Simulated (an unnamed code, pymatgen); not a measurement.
## What cell gives these lines?

A single-phase powder gives the lines below with Mo Kα1 X-rays, λ = 0.7093 Å. It contains V and K. Its calculated density is 1.52 g/cm³.

Calculated pattern (pymatgen): kinematic powder X-ray diffraction, neutral independent atoms without anomalous dispersion, Lorentz-polarisation factor of an unpolarised beam without monochromator, no thermal factor. Listed are lines of intensity 0.1 or more between 0° and 45°.

| 2θ (°) | d (Å) | I |
| --- | --- | --- |
| 7.808 | 5.2092 | 0.6 |
| 9.018 | 4.5113 | 0.3 |
| 12.766 | 3.1900 | 100.0 |
| 14.981 | 2.7204 | 0.4 |
| 15.652 | 2.6046 | 0.1 |
| 18.092 | 2.2557 | 18.6 |
| 19.731 | 2.0699 | 0.2 |
| 20.249 | 2.0175 | 0.2 |
| 22.205 | 1.8417 | 39.5 |
| 23.570 | 1.7364 | 0.2 |
| 25.695 | 1.5950 | 12.3 |
| 26.894 | 1.5251 | 0.2 |
| 27.282 | 1.5038 | 0.1 |
| 28.789 | 1.4266 | 16.8 |
| 31.605 | 1.3023 | 4.0 |
| 34.213 | 1.2057 | 18.2 |
| 35.146 | 1.1746 | 0.1 |
| 36.656 | 1.1278 | 1.8 |
| 38.966 | 1.0633 | 8.5 |
| 41.167 | 1.0088 | 4.6 |
| 43.275 | 0.9618 | 3.8 |

Find the lattice, the cell and the symmetry.

Take 1/d² = (2 sin θ/λ)² for each line. The values are whole multiples N of one number, 0.012284 Å⁻², so the metric is cubic with N = h² + k² + l².

```
2θ (°)  1/d² (Å⁻²)   N       hkl  a = d√N (Å)
 7.808     0.03686   3       111       9.0221
 9.018     0.04914   4       200       9.0224
12.766     0.09827   8       220       9.0228
14.981     0.13511  11       311       9.0229
15.652     0.14741  12       222       9.0225
18.092     0.19654  16       400       9.0226
19.731     0.23340  19       331       9.0225
20.249     0.24568  20       420       9.0225
22.205     0.29482  24       422       9.0225
23.570     0.33165  27  511, 333       9.0228
25.695     0.39310  32       440       9.0224
26.894     0.42995  35       531       9.0225
27.282     0.44221  36  442, 600       9.0227
28.789     0.49135  40       620       9.0227
31.605     0.58961  48       444       9.0227
34.213     0.68791  56       642       9.0225
35.146     0.72475  59  731, 553       9.0226
36.656     0.78618  64       800       9.0226
38.966     0.88443  72  822, 660       9.0227
41.167     0.98272  80       840       9.0226
43.275     1.08100  88       664       9.0225
```

Cell: a = 9.0226 Å; volume 734.5 Å³.

All indices obey h, k, l all odd or all even, so the lattice is face-centred (F). The space group sets no further condition on zones or rows. Absences alone leave F23, Fm-3, F432, F-43m and Fm-3m; intensities must choose among them.

The cell's mass is ρV/1.6605 = 673 u, which 4 × K3V (168.24 u each) matches.

The pattern was computed from this structure, K3V, Fm-3m (no. 225):

```
site  atom    x    y    z
  4a     V    0    0    0
  4b     K  1/2    0    0
  8c     K  1/4  3/4  3/4
```

A made-up structure: cell and coordinates come from a PBEsol relaxation of a made-up starting structure.

What the underlying runs cost (K3V), all on 4 threads of Arm Neoverse V1, shared host:

| program | run | level | atoms | k-mesh | cutoff | wall time |
| --- | --- | --- | --- | --- | --- | --- |
| pymatgen | X-ray powder pattern | – | – | – | – | 2.1 s |
| unnamed code | cell relaxation | PBEsol, spin-polarised | 4 | 6×6×6 | 420 eV | 15 s |

[Logs are printed without paths, hosts, clocks, repeated set-up lines and the standing remarks that a program may print on its own settings, such as how far it seeks lower states.]

[A formula made up here can match a known compound.]
